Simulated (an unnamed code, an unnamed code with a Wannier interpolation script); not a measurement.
**G0W0 band structure of SiO2 (P3_221)**

Aim: the G0W0 bands of SiO2 (P3_221) along the symmetry lines, with the gap off the mesh.

Main program and level: unnamed code; LDA, Wannier functions and G0W0, plane waves, PAW.

### Step 1. The starting structure

The structure is trigonal, space group P3_221 (No. 154). Conventional cell: a = 4.916 Å, b = 4.916 Å, c = 5.408 Å, α = 90.00°, β = 90.00°, γ = 120.00°. Nearest to Si lie 4 O at 1.61 Å. Nearest to O lie 2 Si at 1.61 Å. Farther neighbours and most contacts between anions are not listed.

Coordinates:

```cif
data_structure
_symmetry_space_group_name_H-M 'P3_221'
_symmetry_Int_Tables_number 154
_cell_length_a 4.9164
_cell_length_b 4.9164
_cell_length_c 5.4084
_cell_angle_alpha 90.000
_cell_angle_beta 90.000
_cell_angle_gamma 120.000
_cell_volume 113.21
loop_
_atom_site_label
_atom_site_type_symbol
_atom_site_symmetry_multiplicity
_atom_site_Wyckoff_symbol
_atom_site_fract_x
_atom_site_fract_y
_atom_site_fract_z
_atom_site_occupancy
Si1 Si 3 a 0.46973 0.00000 0.66667 1
O1 O 6 c 0.41354 0.26758 0.78558 1
```

The cell and positions come from the Crystallography Open Database and are kept as given unless a step says otherwise.

### Step 2. LDA bands

The cheap functional maps the bands first; the places of the edges decide which points the dearer methods must see.

This step: DFT, LDA, plane waves, PAW; PAW set soft_1.

File input.yaml:

```yaml
crystal:
  lattice:
    - [4.91636, 0.0, 0.0]
    - [-2.45818, 4.25769265, 0.0]
    - [0.0, 0.0, 5.4084]
  atoms:
    - { symbol: Si, position: [0.46973, 0.0, 0.66666667] }
    - { symbol: Si, position: [0.0, 0.46973, 0.33333333] }
    - { symbol: Si, position: [0.53027, 0.53027, 0.0] }
    - { symbol: O, position: [0.41354, 0.26758, 0.78558] }
    - { symbol: O, position: [0.73242, 0.14596, 0.45224667] }
    - { symbol: O, position: [0.85404, 0.58646, 0.11891333] }
    - { symbol: O, position: [0.26758, 0.41354, 0.21442] }
    - { symbol: O, position: [0.14596, 0.73242, 0.54775333] }
    - { symbol: O, position: [0.58646, 0.85404, 0.88108667] }
kpoints:
  mp_grid: { grid: [6, 6, 4] }
  band_path:
    path:
      - [[0.0, 0.0, 0.0], [0.5, 0.0, 0.0], [0.33333333, 0.33333333, 0.0], [0.0, 0.0, 0.0], [0.0, 0.0, 0.5], [0.5, 0.0, 0.5], [0.33333333, 0.33333333, 0.5], [0.0, 0.0, 0.5]]
      - [[0.5, 0.0, 0.5], [0.5, 0.0, 0.0]]
      - [[0.33333333, 0.33333333, 0.5], [0.33333333, 0.33333333, 0.0]]
    npoints: 10
hamiltonian:
  xc: lda
  pseudopotentials: { kind: paw, paw: { folder: soft_1 }, xc_functional: pbe }
scf:
  occupations: { method: fermi_dirac, width: 0.02 }
  n_extra_bands: 60
output:
  eigenvalues: true
  fatbands: true
  write_density: true
  write_potential: true
  elf: true
  volumetric_format: npy
```

Started as:

```console
$ dft run input.yaml --threads 3 --pin off --max-ram 92160MiB --backend cuda --events-out ev --progress --plain --runs-dir out --devices 1 --max-vram 13GiB
```

Numbers of over 12 decimals in the logs are rounded to 6 here.

The log of the run:

```text
scf.n_extra_bands = 60 over 24 filled bands (N_el = 48.0): the run solves 84 bands
GPUs: using 1 of 1 available (devices: 1).
Engine: dft, x86_64-unknown-linux-gnu
Pseudopotentials: kind: paw
Pseudopotential: Si, paw, valence charge 4, recommended cutoff 420 eV (normal), soft_1/Si.paw
Pseudopotential: O, paw, valence charge 6, recommended cutoff 420 eV (normal), soft_1/O.paw
Functional definition: SPW92
  exchange = slater_x
  correlation = pw_c
device memory: the entry about to start is reckoned to put 3.4 GiB on a device that reports 48.5 GiB free (of which the cap on the GPU budget leaves the run 13.0 GiB)
GPU FFT provider: cuFFT
GPU libraries: cuBLAS 13.8.2, cuFFT 12.4.0, cuSOLVER 12.3.4
Crystal: 9 atoms, lattice volume = 113.211 Å³
Basis set: ecut = 420 eV, 2209 PW (Γ)
Bands: 84, of which v1, the nominal top of the filled ones, is band 24 counted from 1 (23 counted from 0)
Symmetry: 6 space group operations
Space group: P3221 (ITA 154), of the structure as read, at distance tolerance 4.8e-5 Å
k-points: 24 of 144 (time reversal used)
Non-local potential: Si, projectors of the file, l = 0: 2, l = 1: 2, l = 2: 1
Non-local potential: O, projectors of the file, l = 0: 2, l = 1: 2, l = 2: 1
PAW form: soft (Blöchl's): semilocal exchange-correlation on the pseudo side does not see the compensation charge
PAW frozen core: Si, regenerated for the run's functional, and the local potential with it (the file was generated under x = pbe(κ = 0.804, μ = 0.219515), c = pbe(β = 0.066725))
PAW frozen core: O, regenerated for the run's functional, and the local potential with it (the file was generated under x = pbe(κ = 0.804, μ = 0.219515), c = pbe(β = 0.066725))
PAW one-centre angular grid: Si, 110 points (default); XC on 64 Gauss nodes
PAW one-centre angular grid: O, 110 points (default); XC on 64 Gauss nodes
Initial density: superposition of atomic densities (chi_scale 0.1, normalization cell, long waves kept (reshape's long-wave potential 0.01 eV rms))
Initial wavefunctions: pseudopotential atomic-orbital guess
GPU buffer pool allocated for 51840 grid points (all kernels)
GPU transforms: local potential and band sums: pruned to the plane-wave sphere, on 36×36×40
Functional: x = slater, c = lda
SCF iter   1: F=—  HF=-5172.963453 eV  |F-HF|=—  |Δ(HF+E_count)|=         —  Δρ=1.26e-1  dr2=1.59e1  ethr=3.10e-3  ⟨swp⟩=5.8  Hψ=10377  notcnv=0  defer=862
preconditioner: auto → Resta (q_TF=auto, 2.365 Å⁻¹)  ε∞=1.6  [insulator: Δε(μ)=7.240 eV  Ē_g=30.305 eV  σ=0.020 eV  W_gap=1.00  n_scr=22 (ndim 8)  ℏωp=24.2 eV  f_vac=0.003  D(μ)=0.00/eV (n_scr^D=0)  ε∞_Penn≈1.6]
SCF iter   2: F=—  HF=-5168.944149 eV  |F-HF|=—  |Δ(HF+E_count)|=    4.02e0  Δρ=4.86e-2  dr2=2.65e0  ethr=3.10e-3  ⟨swp⟩=2.9  Hψ=3081  notcnv=0  defer=1248
SCF iter   3: F=—  HF=-5168.195905 eV  |F-HF|=—  |Δ(HF+E_count)|=   7.48e-1  Δρ=7.91e-3  dr2=6.44e-2  ethr=3.10e-3  ⟨swp⟩=2.1  Hψ=1395  notcnv=0  defer=1248
SCF iter   4: F=—  HF=-5168.186030 eV  |F-HF|=—  |Δ(HF+E_count)|=   9.87e-3  Δρ=8.42e-4  dr2=1.15e-3  ethr=1.34e-4  ⟨swp⟩=2.0  Hψ=2521  notcnv=0  defer=1248
SCF iter   5: F=—  HF=-5168.186338 eV  |F-HF|=—  |Δ(HF+E_count)|=   3.08e-4  Δρ=1.91e-4  dr2=2.59e-5  ethr=2.39e-6  ⟨swp⟩=2.0  Hψ=1260  notcnv=0  defer=1248
SCF iter   6: F=—  HF=-5168.186398 eV  |F-HF|=—  |Δ(HF+E_count)|=   6.00e-5  Δρ=2.98e-5  dr2=5.62e-7  ethr=5.39e-8  ⟨swp⟩=2.0  Hψ=1267  notcnv=0  defer=1248
SCF iter   7: F=-5168.186398 eV  HF=-5168.186398 eV  |F-HF|=7.67e-10  |Δ(HF+E_count)|=   6.19e-8  Δρ=3.74e-6  dr2=1.19e-8  ethr=2.08e-10  ⟨swp⟩=17.6  Hψ=18219  notcnv=0
SCF 1 converged in 7 iterations: F = -5168.186398 eV  dr2 = 1.19e-8
[...]
device memory: the entry about to start is reckoned to put 3.8 GiB on a device that reports 54.8 GiB free (of which the cap on the GPU budget leaves the run 13.0 GiB)
NSCF: frozen V_eff on 93 k-points
SCF converged after 7 iterations
Free energy (F): -5168.186398 eV
Harris-Foulkes:  -5168.186398 eV  (|F-HF|=7.67e-10)
Internal energy: -5168.186398 eV  (E = F + TS)
E sigma→0 (E₀):  -5168.186398 eV
Fermi energy:    5.057279 eV
--- Per-component energies (eV) ---
  E_band       = -221.043732
  E_kinetic    = 1160.856451
  E_local      = -2934.514252  (includes V_loc(G=0)·N_el)
  E_nonlocal   = 396.948491
  E_hartree    = 1064.740109
  E_xc         = -593.008445
  E_vxc        = -690.905280  (∫ρ·V_xc dr)
  E_paw        = -2373.750758  (= ΣΔE_a)
  E_vpaw       = -282.910877  (= ΣTr[D̂ρ^β])
  E_aug_tail   = 0.005126  (compensation charges beyond the density's cutoff)
  E_ewald      = -1890.297641
  E_core_change = 0.834521  (= ΣΔE_core)
  E_smearing   = -0.000000  (= −TS)
  E_closure    = 0.000000  (closes the sum)
  Σ components = -5168.186398   (vs F -5168.186398, Δ=0.00e0)
--- Band table (eV; the first three rows and the last of 24) ---
  k-point 0: bands = [... 20 lower, 1.1454, 1.4702, 1.8373, 1.8373, 7.9102, 11.1824, 11.1824, 11.6570, ... 56 higher]
  k-point 1: bands = [... 20 lower, 1.0662, 1.6248, 1.9357, 2.0665, 8.5095, 11.0488, 11.0905, 11.1364, ... 56 higher]
  k-point 2: bands = [... 20 lower, 0.9307, 1.9494, 1.9494, 2.0746, 9.8551, 9.8551, 10.8650, 11.6522, ... 56 higher]
  k-point 23: bands = [... 20 lower, 1.2169, 1.3898, 1.5678, 1.5678, 11.0401, 11.6430, 11.6430, 11.9941, ... 56 higher]
```

The job ended after 14 s (1 × NVIDIA H100 80GB HBM3 (shared by 6 runs) with 3 threads of AMD EPYC 7R13 (Zen 3), shared host; peak memory 0.99 GiB; 22 s of CPU time).

In the SCF lines HF is the Harris–Foulkes energy and dr2 the Hartree energy of the density residual, in eV; the loop may stop once dr2 is under the threshold and the program's other checks hold. Hψ counts applications of the Hamiltonian.

This step gave:

```
filled bands         : 24
gap                  : 5.746 eV
valence top at       : K
conduction bottom at : Γ
least direct gap     : 6.050 eV
```

The gap is indirect, with the least direct gap 0.30 eV higher.

Electronic bands along the path, in eV, zero at the top of the highest nominally filled band:

| point | band 21 | band 22 | band 23 | band 24 | band 25 | band 26 | band 27 | band 28 |
| --- | --- | --- | --- | --- | --- | --- | --- | --- |
| Γ | -1.02 | -0.69 | -0.33 | -0.33 | 5.75 | 9.02 | 9.02 | 9.49 |
| halfway | -1.02 | -0.85 | -0.24 | -0.16 | 6.63 | 9.04 | 9.11 | 9.60 |
| M | -1.05 | -0.79 | -0.27 | -0.04 | 8.01 | 8.73 | 9.43 | 9.46 |
| halfway | -1.11 | -0.63 | -0.32 | -0.02 | 8.20 | 8.79 | 9.35 | 9.65 |
| K | -1.24 | -0.44 | -0.44 | 0.00 | 8.66 | 8.66 | 9.15 | 10.10 |
| halfway | -0.93 | -0.88 | -0.25 | -0.12 | 6.88 | 9.05 | 9.20 | 9.64 |
| Γ | -1.02 | -0.69 | -0.33 | -0.33 | 5.75 | 9.02 | 9.02 | 9.49 |
| halfway | -1.10 | -0.54 | -0.23 | -0.10 | 6.35 | 8.88 | 8.93 | 8.97 |
| A | -1.23 | -0.21 | -0.21 | -0.09 | 7.69 | 7.69 | 8.70 | 9.49 |
| halfway | -1.10 | -0.45 | -0.42 | -0.15 | 8.10 | 8.21 | 9.06 | 9.45 |
| L | -0.90 | -0.85 | -0.61 | -0.19 | 8.76 | 9.19 | 9.34 | 9.48 |
| halfway | -0.87 | -0.85 | -0.63 | -0.33 | 8.79 | 9.33 | 9.43 | 9.55 |
| H | -0.95 | -0.77 | -0.60 | -0.60 | 8.88 | 9.48 | 9.48 | 9.83 |
| halfway | -1.08 | -0.55 | -0.39 | -0.22 | 8.24 | 8.36 | 9.13 | 9.63 |
| A | -1.23 | -0.21 | -0.21 | -0.09 | 7.69 | 7.69 | 8.70 | 9.49 |
| jump to L | -0.90 | -0.85 | -0.61 | -0.19 | 8.76 | 9.19 | 9.34 | 9.48 |
| halfway | -0.97 | -0.73 | -0.45 | -0.12 | 8.32 | 8.84 | 9.28 | 9.76 |
| M | -1.05 | -0.79 | -0.27 | -0.04 | 8.01 | 8.73 | 9.43 | 9.46 |
| jump to H | -0.95 | -0.77 | -0.60 | -0.60 | 8.88 | 9.48 | 9.48 | 9.83 |
| halfway | -1.03 | -0.55 | -0.51 | -0.20 | 8.74 | 8.92 | 9.34 | 9.95 |
| K | -1.24 | -0.44 | -0.44 | 0.00 | 8.66 | 8.66 | 9.15 | 10.10 |

Electrostatic potential energy in the ac plane at fractional y = 0.000, with atoms of Si within 0.2 Å of it. With pseudopotentials it is smooth inside the atoms' cores, unlike the true potential.

Values in eV, 15 rows by 14 columns, each cell a mean:
```
 11  11  10  10   9   8   8   7   4  -1   5   9  10  11
 11  10  10   9   7   4   3   2  -5 -14  -2   8  10  11
 11  10   9   7   2  -7 -16 -14  -8  -6   3   9  10  11
 11  10   9   5  -6 -26 -27 -28 -22  -2   6   9  10  11
 11  10   8   3 -14 -28  -8 -14 -29  -6   5   9  10  11
 11  10   8   4 -11 -29 -19 -22 -27  -4   5   9  10  11
 11  10   9   6  -1 -17 -26 -25 -13  -2   5   9  10  11
 11  10  10   8   5   1  -2  -2  -6 -13  -1   8  10  11
 11  10  10   9   8   7   6   5   0  -9   1   9  10  11
 11  11  10  10   9   9   9   9   8   6   8  10  10  11
 11  11  10  10  10  10  10  10  10  10  10  10  10  10
 11  11  10  10  10  10  10  10  10  10  10  10  10  10
 11  11  11  10  10  10  10  10  10  10  10  10  10  10
 11  11  10  10  10  10  10  10  10  10  10  10  10  11
 11  11  10  10  10   9   9   9   9   9   9  10  10  11
```
Columns run along a (4.9 Å; values clipped at the 3rd and 97th percentile), rows up along c (5.4 Å). Atoms in or near the plane, at fractional coordinates: Si at (0.47, 0.67).

ELF in the ac plane at fractional y = 0.000, with atoms of Si within 0.2 Å of it. It is the smooth field of the valence electrons, not physical close to the nuclei.

Values, 15 rows by 14 columns, each cell a mean:
```
0.01 0.01 0.05 0.11 0.11 0.07 0.16 0.52 0.78 0.84 0.83 0.69 0.34 0.04
0.01 0.04 0.17 0.29 0.28 0.17 0.22 0.57 0.79 0.83 0.83 0.74 0.43 0.06
0.01 0.07 0.21 0.36 0.42 0.28 0.22 0.53 0.78 0.80 0.77 0.64 0.34 0.04
0.01 0.05 0.13 0.25 0.34 0.23 0.15 0.30 0.57 0.61 0.49 0.32 0.13 0.02
0.01 0.03 0.06 0.13 0.18 0.13 0.25 0.22 0.20 0.25 0.16 0.08 0.03 0.01
0.01 0.03 0.09 0.17 0.25 0.17 0.18 0.22 0.36 0.42 0.29 0.16 0.06 0.01
0.01 0.06 0.18 0.33 0.42 0.28 0.18 0.44 0.73 0.76 0.68 0.52 0.24 0.03
0.01 0.06 0.21 0.35 0.36 0.23 0.24 0.58 0.79 0.82 0.82 0.72 0.41 0.06
0.01 0.02 0.09 0.19 0.17 0.10 0.19 0.54 0.79 0.84 0.84 0.73 0.40 0.05
0.00 0.01 0.02 0.05 0.05 0.04 0.13 0.45 0.73 0.80 0.77 0.58 0.23 0.02
0.01 0.01 0.01 0.01 0.01 0.02 0.06 0.24 0.46 0.54 0.47 0.25 0.06 0.01
0.01 0.01 0.01 0.00 0.00 0.01 0.02 0.05 0.09 0.11 0.08 0.04 0.01 0.01
0.01 0.01 0.01 0.00 0.00 0.00 0.01 0.02 0.03 0.03 0.03 0.01 0.01 0.00
0.01 0.01 0.01 0.01 0.01 0.01 0.03 0.13 0.25 0.31 0.25 0.11 0.03 0.01
0.00 0.01 0.01 0.02 0.02 0.03 0.10 0.37 0.64 0.73 0.67 0.44 0.13 0.01
```
Columns run along a (4.9 Å), rows up along c (5.4 Å). Atoms in or near the plane, at fractional coordinates: Si at (0.47, 0.67).

[end of part 1 of 3]

[Paths, hosts, dates, memory and timing lines, banners, echoed tables and standing remarks are left out of the program output.]

[Logs are printed without paths, hosts, clocks, repeated set-up lines and the standing remarks that a program may print on its own settings, such as how far it seeks lower states.]

[Runs of the session that timed out or met a known fault of the program may be left out.]

[Hosts, paths, dates, database ids (printed as entryN), source tags and the programs' standing remarks are cut or masked in the printed files.]
